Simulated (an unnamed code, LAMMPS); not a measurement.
# Aqueous N(CH3)4+ and TFSI-, 0.9 mol of salt per kg of water at 300 K (212 atoms): cheaper and dearer calculations compared, part 2 of 3

One fixed geometry of aqueous N(CH3)4+ and TFSI-, 0.9 mol of salt per kg of water at 300 K (212 atoms) is solved on a ladder of settings. A setting counts as converged where the r.m.s. difference of forces stays under 1 % of the r.m.s. force.

unnamed code; Kohn-Sham DFT, PBE+D4, PAW (set soft_2), plane waves.

The cell: 6 C, 2 N, 132 H, 2 S, 64 O and 6 F. The network of contacts between molecules at the start is that of the classical potential that made the cell. The density was typed from a rule of thumb and may lie off the real one at this temperature. The Brillouin zone is sampled at Γ only, in a cell whose shortest periodic width is 13 Å.

So far. Step 4 (Functional BLYP+D4): Forces differ from the reference by 68 meV/Å r.m.s., 11 % of their size; the pressure by +0.19 GPa and the gap by +0.019 eV. It took 77 s and 26 cycles; the reference's time can't be set against it, since the two runs asked for unlike analyses.

## Step 5: Functional LDA (no dispersion)

LDA has no gradient correction and tends to overbind. Besides, the dispersion term is dropped.

This step: Kohn-Sham DFT, LDA, PAW (set soft_2), plane waves (unnamed code).

The input, input.yaml:

```yaml
crystal:
  lattice:
    - [12.97113, 0.0, 0.0]
    - [0.0, 12.97113, 0.0]
    - [0.0, 0.0, 12.97113]
  atoms:
    [... the 212 atom lines of step 3 ...]
kpoints:
  mp_grid: { grid: [1, 1, 1] }
hamiltonian:
  xc: lda
scf:
  occupations: { method: fermi_dirac, width: 0.025 }
output:
  forces: true
  stress: true
  populations: true
  dos:
    method: { smearing: { sigma: 0.08 } }
    de: 0.1
    projected: { site_lists: { C: [C], F: [F], H: [H], "N": ["N"], O: [O] } }
  eigenvalues: true
```

The run is started by

```
$ dft run input.yaml --threads 4 --pin off --max-ram 8192MiB --backend cpu --events-out ev --progress --plain --runs-dir out
```

Numbers of over 12 decimals in the logs are rounded to 6 here.

Output:

```text
[...]
Crystal: 212 atoms, lattice volume = 2182.395 Å³
Basis set: ecut = 420 eV, 42691 PW (Γ)
Bands: 514, of which v1, the nominal top of the filled ones, is band 302 counted from 1 (301 counted from 0)
Symmetry: 1 space group operations
[...]
k-points: 1
[...]
SCF iter   1: F=—  HF=-46317.723114 eV  |F-HF|=—  |Δ(HF+E_count)|=         —  Δρ=8.41e-3  dr2=1.30e0  ethr=1.77e-3  ⟨swp⟩=7.0  Hψ=2504  notcnv=0  defer=73
[...]
SCF iter  10: F=—  HF=-46317.243914 eV  |F-HF|=—  |Δ(HF+E_count)|=   1.05e-6  Δρ=2.74e-6  dr2=2.04e-7  ethr=1.53e-10  ⟨swp⟩=2.0  Hψ=602  notcnv=0  defer=208
SCF iter  11: F=-46317.243915 eV  HF=-46317.243915 eV  |F-HF|=5.27e-8  |Δ(HF+E_count)|=   2.94e-7  Δρ=6.75e-7  dr2=1.75e-8  ethr=1.66e-11  ⟨swp⟩=16.0  Hψ=3473  notcnv=0
SCF 1 converged in 11 iterations: F = -46317.243915 eV  dr2 = 1.75e-8
[...]
SCF converged after 11 iterations
Free energy (F): -46317.243915 eV
[...]
Internal energy: -46317.243915 eV  (E = F + TS)
E sigma→0 (E₀):  -46317.243915 eV
Fermi energy:    0.003992 eV
[...]
Σ components = -46317.243915   (vs F -46317.243915, Δ=0.00e0)
--- Forces (eV/Å), atoms counted from 1 ---
  atom   1  C      0.65031702    -0.90094814     0.01633267
  atom   2  N      0.69610206    -2.02785269    -1.08477608
  atom   3  C     -2.22673932     1.75233182    -0.37763331
  atom   4  C     -2.68368511    -0.08932483     1.71692783
[...]
atom 212  H      0.00146837    -0.21442479    -0.09447401
  max |Σ_I F_I| component: 7.59e-5 eV/Å
--- Stress (GPa, compression-positive) ---
       -3.296262      -0.157190      -0.055334
       -0.157190      -3.257189       0.104921
       -0.055334       0.104921      -2.856351
  P = ⅓ Tr σ = -3.1366 GPa (-31.366 kbar)
--- Band table (eV) ---
[...]
--- Löwdin populations: 212 sites ---
  site symbol       q [e]
     0      C      4.3833
     1      N      4.8355
     2      C      4.3843
[...]
211      H      0.6175
  spilling = 0.011648 (of n_electrons = 604.000000)
```

Wall time 15 s (4 threads of AMD EPYC 9R45, shared host); peak memory 3.1 GiB.

Keys that differ from the reference: hamiltonian.dispersion removed and hamiltonian.xc = "lda".

Forces differ from the reference by 217 meV/Å r.m.s., 35 % of their size; the pressure by -1.5 GPa and the gap by -0.23 eV.

## Step 6: Dispersion D3(BJ)+ATM

One dispersion term is swapped for another; the reference holds D4. Such a term doesn't depend on the density, so the levels stay.

This step: Kohn-Sham DFT, PBE+D3(BJ) with three-body term, PAW (set soft_2), plane waves (unnamed code).

input.yaml: that of step 5 with these lines changed.

```diff
@@ -10,3 +10,4 @@
 hamiltonian:
-  xc: lda
+  xc: pbe
+  dispersion: d3bjatm
 scf:
@@ -18,3 +19,3 @@
   dos:
-    method: { smearing: { sigma: 0.08 } }
+    method: { smearing: { sigma: 0.1 } }
     de: 0.1
```

Output:

```text
[...]
Crystal: 212 atoms, lattice volume = 2182.395 Å³
Basis set: ecut = 420 eV, 42691 PW (Γ), exchange–correlation on 180×180×180 points (8 copies of the dense FFT grid, shifted against one another)
Bands: 514, of which v1, the nominal top of the filled ones, is band 302 counted from 1 (301 counted from 0)
Symmetry: 1 space group operations
[...]
k-points: 1
[...]
SCF iter   1: F=—  HF=-47361.690155 eV  |F-HF|=—  |Δ(HF+E_count)|=         —  Δρ=3.90e-3  dr2=5.89e-1  ethr=1.77e-3  ⟨swp⟩=7.0  Hψ=2536  notcnv=0  defer=69
[...]
SCF iter   9: F=—  HF=-47361.416298 eV  |F-HF|=—  |Δ(HF+E_count)|=   2.59e-7  Δρ=3.12e-6  dr2=2.14e-7  ethr=4.38e-10  ⟨swp⟩=2.0  Hψ=605  notcnv=0  defer=208
SCF iter  10: F=-47361.416298 eV  HF=-47361.416298 eV  |F-HF|=5.35e-8  |Δ(HF+E_count)|=   3.52e-8  Δρ=1.92e-6  dr2=7.40e-8  ethr=1.66e-11  ⟨swp⟩=15.0  Hψ=3484  notcnv=0
SCF 1 converged in 10 iterations: F = -47361.416298 eV  dr2 = 7.40e-8
[...]
SCF converged after 10 iterations
Free energy (F): -47361.416298 eV
[...]
Internal energy: -47361.416298 eV  (E = F + TS)
E sigma→0 (E₀):  -47361.416298 eV
Fermi energy:    0.382260 eV
[...]
Σ components = -47361.416298   (vs F -47361.416298, Δ=0.00e0)
--- Forces (eV/Å), atoms counted from 1 ---
  atom   1  C      0.18491907    -0.63866257    -0.59595475
  atom   2  N      0.74337532    -2.07065840    -1.14387024
  atom   3  C     -1.90280343     1.09108578    -0.49307658
  atom   4  C     -2.06823543     0.40920452     1.72933052
[...]
atom 212  H      0.18087902    -0.35259271     0.17584868
  max |Σ_I F_I| component: 2.10e-4 eV/Å
--- Stress (GPa, compression-positive) ---
       -1.625477      -0.086450      -0.030939
       -0.086450      -1.692815       0.057010
       -0.030939       0.057010      -1.491864
  P = ⅓ Tr σ = -1.6034 GPa (-16.034 kbar)
--- Band table (eV) ---
[...]
--- Löwdin populations: 212 sites ---
  site symbol       q [e]
     0      C      4.3464
     1      N      4.8491
     2      C      4.3474
[...]
211      H      0.6175
  spilling = 0.012015 (of n_electrons = 604.000000)
```

Run time: 16 s. Hardware: 4 threads; peak memory 3.3 GiB; 62 s of CPU time.

Forces differ from the reference by 5.7 meV/Å r.m.s., 0.91 % of their size; the pressure by +0.022 GPa.

## Step 7: Cutoff 350 eV

The basis is cut, and this run measures the price in accuracy. It goes from 420 to 350 eV.

This step: Kohn-Sham DFT, PBE+D4, PAW (set soft_2), plane waves (unnamed code).

input.yaml: that of step 6 with these lines changed.

```diff
@@ -11,3 +11,3 @@
   xc: pbe
-  dispersion: d3bjatm
+  dispersion: d4
 scf:
@@ -17,3 +17,3 @@
   stress: true
-  populations: true
+  populations: intrinsic
   dos:
@@ -23 +23,3 @@
   eigenvalues: true
+basis:
+  ecutwfc: "350 eV"
```

Output:

```text
Warning: basis.ecutwfc = 350 eV is below the records' recommended 420 eV, and the density's cutoff is lower with it unless basis.ecutrho_ratio is high enough to keep the records' density cutoff: compare with a run at a higher cutoff
[...]
Crystal: 212 atoms, lattice volume = 2182.395 Å³
Basis set: ecut = 350 eV, 32423 PW (Γ), exchange–correlation on 160×160×160 points (8 copies of the dense FFT grid, shifted against one another)
Bands: 514, of which v1, the nominal top of the filled ones, is band 302 counted from 1 (301 counted from 0)
Symmetry: 1 space group operations
[...]
k-points: 1
[...]
SCF iter   1: F=—  HF=-47352.940853 eV  |F-HF|=—  |Δ(HF+E_count)|=         —  Δρ=5.93e-3  dr2=6.32e-1  ethr=1.77e-3  ⟨swp⟩=7.0  Hψ=2437  notcnv=0  defer=93
[...]
SCF iter  10: F=—  HF=-47352.715700 eV  |F-HF|=—  |Δ(HF+E_count)|=   9.89e-8  Δρ=2.28e-6  dr2=1.01e-7  ethr=1.66e-11  ⟨swp⟩=17.0  Hψ=3490  notcnv=0
SCF iter  11: F=-47352.715700 eV  HF=-47352.715700 eV  |F-HF|=4.04e-9  |Δ(HF+E_count)|=   1.18e-8  Δρ=6.20e-7  dr2=8.39e-9  ethr=1.66e-11  ⟨swp⟩=5.0  Hψ=1662  notcnv=0
SCF 1 converged in 11 iterations: F = -47352.715700 eV  dr2 = 8.39e-9
[...]
SCF converged after 11 iterations
Free energy (F): -47352.715700 eV
[...]
Internal energy: -47352.715700 eV  (E = F + TS)
E sigma→0 (E₀):  -47352.715700 eV
Fermi energy:    0.378057 eV
[...]
Σ components = -47352.715700   (vs F -47352.715700, Δ=0.00e0)
--- Forces (eV/Å), atoms counted from 1 ---
  atom   1  C      0.21290479    -0.65432659    -0.55857974
  atom   2  N      0.76325648    -2.09655233    -1.16338926
  atom   3  C     -1.93133274     1.15870881    -0.47792368
  atom   4  C     -2.10571653     0.37856053     1.71923460
[...]
atom 212  H      0.17772699    -0.35492709     0.17157080
  max |Σ_I F_I| component: 4.10e-5 eV/Å
--- Stress (GPa, compression-positive) ---
       -1.580350      -0.080826      -0.037671
       -0.080826      -1.632594       0.054010
       -0.037671       0.054010      -1.444611
  P = ⅓ Tr σ = -1.5525 GPa (-15.525 kbar)
--- Band table (eV) ---
[...]
--- intrinsic populations: 212 sites ---
  site symbol       q [e]
     0      C      4.4220
     1      N      4.8877
     2      C      4.4218
[...]
211      H      0.6231
  spilling = 0.000000 (of n_electrons = 604.000000)
```

Elapsed: 15 s, on 4 threads; peak memory 2.6 GiB.

The program notes that the cutoff lies under the one recommended for these potentials.

Forces differ from the reference by 14 meV/Å r.m.s., 2.2 % of their size, over a tolerance of 1 %; the energy by +39 meV/atom, the pressure by +0.073 GPa and the gap by -0.0087 eV.

## Step 8: A run with a doubtful setting

A doubtful change is made on purpose, to see how the program answers.

This step: Kohn-Sham DFT, PBE+D4, PAW (set soft_2), localised support functions (low), truncated density matrix (unnamed code).

input.yaml, the sections that differ from step 7:

```yaml
scf:
  occupations: { method: fermi_dirac, width: 0.025 }
  eigensolver:
    kind:
      support_functions: { accuracy: low, density_matrix: { truncated: {} } }
  max_iter: 100
output:
  forces: true
  eigenvalues: true
  populations: true
# crystal, kpoints, hamiltonian: as in step 7
# basis: removed
```

Output:

```text
Error: 2 input errors — fix all and re-run
  1. scf.eigensolver.kind.support_functions.density_matrix.truncated with output.eigenvalues: true / output.band_residual_tolerance — output.eigenvalues: true solves for levels over bands that are not computed with a truncated density matrix; leave output.eigenvalues out, or use density_matrix: full
  2. scf.eigensolver.kind.support_functions.density_matrix.truncated with output.populations / output.dos.projected / output.hubbard — populations and occupation matrices are of bands that are not computed with a truncated density matrix; use density_matrix: full
```

Elapsed: 0.02 s, on 4 threads; peak memory 0.045 GiB.

The run ended with an error.

The program's message: “Error: 2 input errors — fix all and re-run”

The fault in the input: levels asked of a truncated density matrix (support_functions.accuracy = "low" and support_functions.density_matrix.truncated = {}). The fix is to ask for no levels or populations, or keep the full density matrix.

## Step 9: Other settings

Changed here: basis.precision = "f64", crystal.symmetry.detect = false and scf.eigensolver.kind = "davidson".

This step: Kohn-Sham DFT, PBE+D4, PAW (set soft_2), plane waves (unnamed code).

The input, input.yaml:

```yaml
crystal:
  lattice:
    - [12.97113, 0.0, 0.0]
    - [0.0, 12.97113, 0.0]
    - [0.0, 0.0, 12.97113]
  atoms:
    [... the 212 atom lines of step 3 ...]
  symmetry: { detect: false }
kpoints:
  mp_grid: { grid: [1, 1, 1] }
hamiltonian:
  xc: pbe
  dispersion: d4
scf:
  occupations: { method: fermi_dirac, width: 0.025 }
  eigensolver: { kind: davidson }
output:
  forces: true
  stress: true
  populations: true
  dos:
    method: { smearing: { sigma: 0.1 } }
    de: 0.1
    projected: { site_lists: { C: [C], F: [F], H: [H], "N": ["N"], O: [O] } }
  eigenvalues: true
basis:
  precision: f64
```

Output:

```text
[...]
Crystal: 212 atoms, lattice volume = 2182.395 Å³
Basis set: ecut = 420 eV, 42691 PW (Γ), exchange–correlation on 180×180×180 points (8 copies of the dense FFT grid, shifted against one another)
Bands: 514, of which v1, the nominal top of the filled ones, is band 302 counted from 1 (301 counted from 0)
Symmetry: 1 space group operations
k-points: 1
[...]
SCF iter   1: F=—  HF=-47361.321651 eV  |F-HF|=—  |Δ(HF+E_count)|=         —  Δρ=3.89e-3  dr2=5.78e-1  ethr=1.77e-3  ⟨swp⟩=12.0  Hψ=2889  notcnv=0
[...]
SCF iter   9: F=—  HF=-47361.048802 eV  |F-HF|=—  |Δ(HF+E_count)|=   2.07e-7  Δρ=2.85e-6  dr2=2.05e-7  ethr=3.32e-10  ⟨swp⟩=4.0  Hψ=870  notcnv=0  defer=5
SCF iter  10: F=-47361.048802 eV  HF=-47361.048803 eV  |F-HF|=5.38e-8  |Δ(HF+E_count)|=   4.22e-8  Δρ=1.95e-6  dr2=7.42e-8  ethr=3.39e-11  ⟨swp⟩=4.0  Hψ=1041  notcnv=0  defer=5
SCF 1 converged in 10 iterations: F = -47361.048802 eV  dr2 = 7.42e-8
  Residual-converged pass: ⟨swp⟩=3.0  Hψ=818  notcnv=0  max |occ|·‖R‖ = 6.5e-6 eV (tolerance 6.7e-6 eV)  dr2=7.59e-8  dr2_onsite=3.76e-9  max |Δocc| = 0.0e0
[...]
SCF converged after 10 iterations
Free energy (F): -47361.048802 eV
[...]
Internal energy: -47361.048802 eV  (E = F + TS)
E sigma→0 (E₀):  -47361.048802 eV
Fermi energy:    0.382266 eV
[...]
Σ components = -47361.048802   (vs F -47361.048802, Δ=0.00e0)
--- Forces (eV/Å), atoms counted from 1 ---
  atom   1  C      0.18094006    -0.63636606    -0.59631285
  atom   2  N      0.74126340    -2.06873354    -1.14252663
  atom   3  C     -1.90115948     1.08836615    -0.49350528
  atom   4  C     -2.06639293     0.41086843     1.72971663
[...]
atom 212  H      0.18182318    -0.35353093     0.18472758
  max |Σ_I F_I| component: 8.95e-5 eV/Å
--- Stress (GPa, compression-positive) ---
       -1.647776      -0.083734      -0.029539
       -0.083734      -1.714087       0.055486
       -0.029539       0.055486      -1.514251
  P = ⅓ Tr σ = -1.6254 GPa (-16.254 kbar)
--- Band table (eV) ---
[...]
--- Löwdin populations: 212 sites ---
  site symbol       q [e]
     0      C      4.3464
     1      N      4.8491
     2      C      4.3474
[...]
211      H      0.6175
  spilling = 0.012015 (of n_electrons = 604.000000)
```

Run time: 33 s. Hardware: 4 threads; peak memory 3.6 GiB.

Forces differ from the reference by 0.012 meV/Å r.m.s., 0.0019 % of their size, well within a tolerance of 1 %. It took 33 s and 10 cycles; the reference's time can't be set against it, since the two runs asked for unlike analyses.

## Step 10: The ladder side by side

Each row is set against the plane-wave reference (Kohn-Sham DFT, PBE+D4, PAW (set soft_2), plane waves; r.m.s. force component 0.620 eV/Å). Energies are set beside the reference only for runs with its functional, potentials and electron count. The program adds a Pulay correction for the finite basis to its stress, so pressure follows the cutoff otherwise than in a code without one. Times are for 4 threads of AMD EPYC 9R45, shared host. The reference's time includes grids, which some other runs skip.

| run | Δ force, r.m.s. (meV/Å) | share of r.m.s. force (%) | Δ energy (meV/atom) | Δ pressure (GPa) | Δ gap (eV) | cycles | time | host memory (GiB) |
| --- | --- | --- | --- | --- | --- | --- | --- | --- |
| reference | - | - | - | - | - | 10 | 17 s | 3.3 |
| functional BLYP+D4 | 67.6 | 10.9 | - | 0.188 | 0.019 | 26 | 77 s | 3.3 |
| functional LDA (no dispersion) | 217 | 35.0 | - | -1.51 | -0.233 | 11 | 15 s | 3.1 |
| dispersion D3(BJ)+ATM | 5.65 | 0.912 | - | 0.022 | 0 | 10 | 16 s | 3.3 |
| cutoff 350 eV | 13.5 | 2.18 | 39.3 | 0.0729 | -0.0087 | 11 | 15 s | 2.6 |
| basis.precision = "f64", crystal.symmetry.detect = false and scf.eigensolver.kind = "davidson" | 0.012 | 0.0019 | - | 0 | 0 | 10 | 33 s | 3.6 |

(Part 2 of 3 ends here.)

[Logs are printed without paths, hosts, clocks, repeated set-up lines and the standing remarks that a program may print on its own settings, such as how far it seeks lower states.]

[Hosts, paths, dates, database ids (printed as entryN), source tags and the programs' standing remarks are cut or masked in the printed files.]
